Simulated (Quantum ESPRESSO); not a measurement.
**AlSbTe3 (Pm-3m): what a setting does to the phonons**

Aim: how the phonons of AlSbTe3 (Pm-3m) move with one setting, and at what cost.

Main program and level: Quantum ESPRESSO 7.5; DFT LDA, scalar-relativistic, plane waves, JTH PAW pseudopotentials.

The structure was built from a prototype and need not be the compound's stable phase.

### 1. Starting point

It takes space group Pm-3m (No. 221, cubic). The conventional cell has a = 5.335 Å, b = 5.335 Å, c = 5.335 Å, α = 90.00°, β = 90.00°, γ = 90.00°. Nearest to Sb lie 12 Te at 3.77 Å. Nearest to Al lie 6 Te at 2.67 Å. Nearest to Te lie 2 Al at 2.67 Å. Farther neighbours and most contacts between anions are not listed.

### 2. A probe with smearing

Before anything dear is run, a loose run with smearing shows whether this is a metal and how far the cell is from rest.

probe.in reads:

```
 &control
    calculation='scf',
    prefix='x',
    outdir='./tmp',
    pseudo_dir='./pseudo',
    tprnfor=.true.,
    tstress=.true.,
    verbosity='high',
 /
 &system
    ibrav=0,
    nat=5,
    ntyp=3,
    ecutwfc=40.0,
    ecutrho=200.0,
    occupations='smearing',
    smearing='gaussian',
    degauss=0.01,
 /
 &electrons
    conv_thr=1.0d-07,
    mixing_beta=0.7,
    electron_maxstep=100,
 /
ATOMIC_SPECIES
 Sb    121.7600  Sb.upf
 Al     26.9815  Al.upf
 Te    127.6000  Te.upf
CELL_PARAMETERS angstrom
     5.335000000    0.000000000    0.000000000
     0.000000000    5.335000000    0.000000000
     0.000000000    0.000000000    5.335000000
ATOMIC_POSITIONS crystal
 Sb     0.000000000   0.000000000   0.000000000
 Al     0.500000000   0.500000000   0.500000000
 Te     0.500000000   0.500000000   0.000000000
 Te     0.500000000   0.000000000   0.500000000
 Te     0.000000000   0.500000000   0.500000000
K_POINTS automatic
 4 4 4 0 0 0
```

Command:

```sh
> OMP_NUM_THREADS=1 mpirun -n 4 pw.x -nk 4 -in probe.in > probe.out
```

Output:

```text
[banners, grids, parts of the stress and lines that vanish by symmetry left out]
Program PWSCF v.7.5
     file Sb.upf: wavefunction(s)  0S 0P 4D 0D renormalized
     file Al.upf: wavefunction(s)  3S 0S 3P 0P renormalized
[...]
kinetic-energy cutoff     =      40.0000  Ry
     charge density cutoff     =     200.0000  Ry
     scf convergence threshold =      1.0E-07
[...]
Exchange-correlation= SLA PW NOGX NOGC
                           (   1   4   0   0   0   0   0)
[...]
48 Sym. Ops., with inversion, found
[...]
(     0          1          0      )
                  (     0          0          1      )
[...]
(  0.0000000  1.0000000  0.0000000 )
                  (  0.0000000  0.0000000  1.0000000 )
[...]
(     0         -1          0      )
                  (     0          0          1      )
[...]
( -1.0000000  0.0000000  0.0000000 )
                  (  0.0000000  1.0000000  0.0000000 )
[...]
number of k points=    10  Gaussian smearing, width (Ry)=  0.0100
[...]
End of self-consistent calculation
[...]
the Fermi energy is     6.1462 ev
!    total energy              =   -1556.14412935 Ry
[...]
convergence has been achieved in   9 iterations
[...]
atom    1 type  1   force =     0.00000000    0.00000000    0.00000000
     atom    2 type  2   force =     0.00000000    0.00000000    0.00000000
     atom    3 type  3   force =     0.00000000    0.00000000    0.00000000
     atom    4 type  3   force =     0.00000000    0.00000000    0.00000000
     atom    5 type  3   force =     0.00000000    0.00000000    0.00000000
[...]
Total force =     0.000000     Total SCF correction =     0.000000
[...]
total   stress  (Ry/bohr**3)                   (kbar)     P=      -36.90
[...]
XML data file, charge density, pseudopotentials, collected wavefunctions

   JOB DONE.
```

Wall time 7.1 s (4 MPI ranks of Arm Neoverse V2, shared host); 28 s of CPU time.

Numbers from this step:

- volume per atom: 30.37 Å³
- pressure: -3.69 GPa
- gap on the k-mesh: 0 eV

No gap opens on this mesh, so smearing is kept; the start stands at -3.7 GPa.

### 3. Relaxing the cell and atoms

The harmonic expansion starts where the forces on the atoms vanish, and stress shifts the frequencies, so cell and atoms are relaxed with tight thresholds.

relax.in, as its differences from probe.in of step 2:

```diff
@@ -1,3 +1,3 @@
  &control
-    calculation='scf',
+    calculation='vc-relax',
     prefix='x',
@@ -7,3 +7,5 @@
     tstress=.true.,
-    verbosity='high',
+    forc_conv_thr=2.0d-05,
+    etot_conv_thr=1.0d-07,
+    nstep=40,
  /
@@ -16,9 +18,14 @@
     occupations='smearing',
-    smearing='gaussian',
-    degauss=0.01,
+    smearing='mv',
+    degauss=0.02,
  /
  &electrons
-    conv_thr=1.0d-07,
+    conv_thr=1.0d-11,
     mixing_beta=0.7,
     electron_maxstep=100,
+ /
+ &ions
+ /
+ &cell
+    press_conv_thr=0.2,
  /
@@ -39,2 +46,2 @@
 K_POINTS automatic
- 4 4 4 0 0 0
+ 6 6 6 0 0 0
```

Command:

```sh
> OMP_NUM_THREADS=1 mpirun -n 4 pw.x -nk 4 -in relax.in > relax.out
```

Output:

```text
[banners, grids, parts of the stress and lines that vanish by symmetry left out]
[banner, memory and clock lines left out]
Program PWSCF v.7.5

[...]
kinetic-energy cutoff     =      40.0000  Ry
     charge density cutoff     =     200.0000  Ry
     scf convergence threshold =      1.0E-11
[...]
energy convergence thresh.=      1.0E-07
     force convergence thresh. =      2.0E-05
     press convergence thresh. =      2.0E-01
     Exchange-correlation= SLA PW NOGX NOGC
                           (   1   4   0   0   0   0   0)
[...]
48 Sym. Ops., with inversion, found
[...]
number of k points=    20  Marzari-Vanderbilt smearing, width (Ry)=  0.0200
[...]
End of self-consistent calculation
[...]
the Fermi energy is     6.1979 ev
!    total energy              =   -1556.14624401 Ry
[...]
convergence has been achieved in  19 iterations
[...]
atom    1 type  1   force =     0.00000000    0.00000000    0.00000000
     atom    2 type  2   force =     0.00000000    0.00000000    0.00000000
     atom    3 type  3   force =     0.00000000    0.00000000    0.00000000
     atom    4 type  3   force =     0.00000000    0.00000000    0.00000000
     atom    5 type  3   force =     0.00000000    0.00000000    0.00000000
     Total force =     0.000000     Total SCF correction =     0.000000
[...]
total   stress  (Ry/bohr**3)                   (kbar)     P=      -37.84
[...]
number of bfgs steps    =   0
[...]
CELL_PARAMETERS (angstrom)
[...]
ATOMIC_POSITIONS (crystal)
Sb               0.0000000000        0.0000000000        0.0000000000
Al               0.5000000000        0.5000000000        0.5000000000
Te               0.5000000000        0.5000000000        0.0000000000
Te               0.5000000000        0.0000000000        0.5000000000
[...]
New effective cutoffs (rho, wfc):  202.24   40.52
[...]
End of self-consistent calculation
[...]
the Fermi energy is     6.4336 ev
!    total energy              =   -1556.15080346 Ry
[...]
convergence has been achieved in  22 iterations
[...]
atom    1 type  1   force =     0.00000000    0.00000000    0.00000000
     atom    2 type  2   force =     0.00000000    0.00000000    0.00000000
     atom    3 type  3   force =     0.00000000    0.00000000    0.00000000
     atom    4 type  3   force =     0.00000000    0.00000000    0.00000000
     atom    5 type  3   force =     0.00000000    0.00000000    0.00000000
     Total force =     0.000000     Total SCF correction =     0.000000
[...]
total   stress  (Ry/bohr**3)                   (kbar)     P=      -30.31
[...]
number of bfgs steps    =   1
[...]
CELL_PARAMETERS (angstrom)
[...]
ATOMIC_POSITIONS (crystal)
[...]
New effective cutoffs (rho, wfc):  206.22   41.31
[...]
End of self-consistent calculation
[...]
the Fermi energy is     6.7981 ev
!    total energy              =   -1556.15554186 Ry
[...]
convergence has been achieved in  18 iterations
[...]
atom    1 type  1   force =     0.00000000    0.00000000    0.00000000
     atom    2 type  2   force =     0.00000000    0.00000000    0.00000000
     atom    3 type  3   force =     0.00000000    0.00000000    0.00000000
     atom    4 type  3   force =     0.00000000    0.00000000    0.00000000
[...]
Total force =     0.000000     Total SCF correction =     0.000000
[...]
total   stress  (Ry/bohr**3)                   (kbar)     P=        2.26
[...]
number of bfgs steps    =   3
[...]
CELL_PARAMETERS (angstrom)
[...]
ATOMIC_POSITIONS (crystal)
[...]
New effective cutoffs (rho, wfc):  210.94   42.26
[...]
End of self-consistent calculation
[...]
the Fermi energy is     7.2335 ev
!    total energy              =   -1556.15754707 Ry
[...]
convergence has been achieved in  26 iterations
[...]
Total force =     0.000000     Total SCF correction =     0.000000
[...]
total   stress  (Ry/bohr**3)                   (kbar)     P=       -0.14
[...]
number of bfgs steps    =   4
[...]
CELL_PARAMETERS (angstrom)
[...]
ATOMIC_POSITIONS (crystal)
[...]
New effective cutoffs (rho, wfc):  210.98   42.27
[...]
End of self-consistent calculation
[...]
the Fermi energy is     7.2367 ev
!    total energy              =   -1556.15754718 Ry
[...]
convergence has been achieved in  18 iterations
[...]
Total force =     0.000000     Total SCF correction =     0.000000
[...]
total   stress  (Ry/bohr**3)                   (kbar)     P=       -0.00
[...]
number of bfgs steps    =   5
[...]
small trust_radius: resetting bfgs history
[...]
CELL_PARAMETERS (angstrom)
[...]
ATOMIC_POSITIONS (crystal)
[...]
New effective cutoffs (rho, wfc):  210.98   42.27
[...]
End of self-consistent calculation
[...]
the Fermi energy is     7.2367 ev
!    total energy              =   -1556.15754718 Ry
[...]
convergence has been achieved in   5 iterations
[...]
atom    3 type  3   force =     0.00000000    0.00000000    0.00000000
     atom    4 type  3   force =     0.00000000    0.00000000    0.00000000
     atom    5 type  3   force =     0.00000000    0.00000000    0.00000000
     Total force =     0.000000     Total SCF correction =     0.000000
[...]
total   stress  (Ry/bohr**3)                   (kbar)     P=        0.00
[...]
bfgs converged in   7 scf cycles and   6 bfgs steps
[...]
End of BFGS Geometry Optimization
     Final enthalpy           =   -1556.1575471781 Ry
     File ./tmp/x.bfgs deleted, as requested
[...]
CELL_PARAMETERS (angstrom)
[...]
ATOMIC_POSITIONS (crystal)
[...]
Te               0.5000000000        0.0000000000        0.5000000000
Te               0.0000000000        0.5000000000        0.5000000000
[...]
Final scf calculation at the relaxed structure.
[...]
kinetic-energy cutoff     =      40.0000  Ry
     charge density cutoff     =     200.0000  Ry
     scf convergence threshold =      1.0E-13
[...]
press convergence thresh. =      2.0E-01
     Exchange-correlation= SLA PW NOGX NOGC
                           (   1   4   0   0   0   0   0)
[...]
48 Sym. Ops., with inversion, found
[...]
number of k points=    20  Marzari-Vanderbilt smearing, width (Ry)=  0.0200
[...]
End of self-consistent calculation
[...]
the Fermi energy is     7.2368 ev
!    total energy              =   -1556.15741111 Ry
[...]
convergence has been achieved in  16 iterations
[...]
atom    1 type  1   force =     0.00000000    0.00000000    0.00000000
     atom    2 type  2   force =     0.00000000    0.00000000    0.00000000
     atom    3 type  3   force =     0.00000000    0.00000000    0.00000000
     atom    4 type  3   force =     0.00000000    0.00000000    0.00000000
     atom    5 type  3   force =     0.00000000    0.00000000    0.00000000
     Total force =     0.000000     Total SCF correction =     0.000000
[...]
total   stress  (Ry/bohr**3)                   (kbar)     P=       -0.25
[...]
XML data file, charge density, pseudopotentials, collected wavefunctions
```

Run time: 1.9 min. Hardware: 4 MPI ranks.

Relaxation path:

```
step  energy less that of the first step (eV)  largest force (eV/Å)  pressure (GPa)  volume (Å³)
   1                                   0.0000                0.0000           -3.78       151.85
   2                                  -0.0620                0.0000           -3.03       148.94
   3                                  -0.1265                0.0000           -1.74       144.64
   4                                  -0.1534                0.0000            0.23       139.21
   5                                  -0.1538                0.0000           -0.01       139.81
   6                                  -0.1538                0.0000            0.00       139.78
   7                                  -0.1538                0.0000            0.00       139.78
   8                                  -0.1519                0.0000           -0.03       139.78
```

```
conventional cell, symmetrised  before  after  change
                         a (Å)   5.335  5.190  -2.7 %
                         b (Å)   5.335  5.190  -2.7 %
                         c (Å)   5.335  5.190  -2.7 %
              volume (Å³/atom)   30.37  27.96  -7.9 %
```

The last row of the table of steps is pw.x's closing run on a basis chosen anew for the final cell, so its energy can jump.

This step gave:

- volume per atom: 27.96 Å³
- pressure: -0.02500 GPa

The volume changes by -7.9 % from the cell with which this run began.

### 4. Self-consistent run for the response

Perturbation theory inherits every error of the wavefunctions, so the threshold is set near the limit of the arithmetic. Smearing stays on, as the first look found no gap above 0.3 eV.

scf.in reads:

```
 &control
    calculation='scf',
    prefix='x',
    outdir='./tmp',
    pseudo_dir='./pseudo',
    tprnfor=.true.,
    tstress=.true.,
 /
 &system
    ibrav=0,
    nat=5,
    ntyp=3,
    ecutwfc=40.0,
    ecutrho=200.0,
    occupations='smearing',
    smearing='mv',
    degauss=0.02,
 /
 &electrons
    conv_thr=1.0d-12,
    mixing_beta=0.7,
    electron_maxstep=100,
 /
ATOMIC_SPECIES
 Sb    121.7600  Sb.upf
 Al     26.9815  Al.upf
 Te    127.6000  Te.upf
CELL_PARAMETERS angstrom
     5.189712757    0.000000000    0.000000000
     0.000000000    5.189712757    0.000000000
     0.000000000    0.000000000    5.189712757
ATOMIC_POSITIONS crystal
 Sb     0.000000000   0.000000000   0.000000000
 Al     0.500000000   0.500000000   0.500000000
 Te     0.500000000   0.500000000   0.000000000
 Te     0.500000000   0.000000000   0.500000000
 Te     0.000000000   0.500000000   0.500000000
K_POINTS automatic
 6 6 6 0 0 0
```

Command:

```sh
> OMP_NUM_THREADS=1 mpirun -n 4 pw.x -nk 4 -in scf.in > scf.out
```

Output:

```text
[banners, grids, parts of the stress and lines that vanish by symmetry left out]
[banner, memory and clock lines left out]
Program PWSCF v.7.5

[...]
kinetic-energy cutoff     =      40.0000  Ry
     charge density cutoff     =     200.0000  Ry
     scf convergence threshold =      1.0E-12
[...]
Exchange-correlation= SLA PW NOGX NOGC
                           (   1   4   0   0   0   0   0)
[...]
48 Sym. Ops., with inversion, found
[...]
number of k points=    20  Marzari-Vanderbilt smearing, width (Ry)=  0.0200
[...]
End of self-consistent calculation
[...]
the Fermi energy is     7.2368 ev
!    total energy              =   -1556.15741111 Ry
[...]
convergence has been achieved in  13 iterations
[...]
atom    1 type  1   force =     0.00000000    0.00000000    0.00000000
     atom    2 type  2   force =     0.00000000    0.00000000    0.00000000
     atom    3 type  3   force =     0.00000000    0.00000000    0.00000000
     atom    4 type  3   force =     0.00000000    0.00000000    0.00000000
     atom    5 type  3   force =     0.00000000    0.00000000    0.00000000
     Total force =     0.000000     Total SCF correction =     0.000000
[...]
total   stress  (Ry/bohr**3)                   (kbar)     P=       -0.25
[...]
XML data file, charge density, pseudopotentials, collected wavefunctions
```

The job ended after 11 s (4 MPI ranks; 42 s of CPU time).

The cell stands at -0.025 GPa, close enough for phonons.

[end of part 1 of 4]

[Host names and launcher messages were left out of these logs when they were recorded.]

[Logs are printed without paths, hosts, clocks, repeated set-up lines and the standing remarks that a program may print on its own settings, such as how far it seeks lower states.]

[Hosts, paths, dates, database ids (printed as entryN), source tags and the programs' standing remarks are cut or masked in the printed files.]
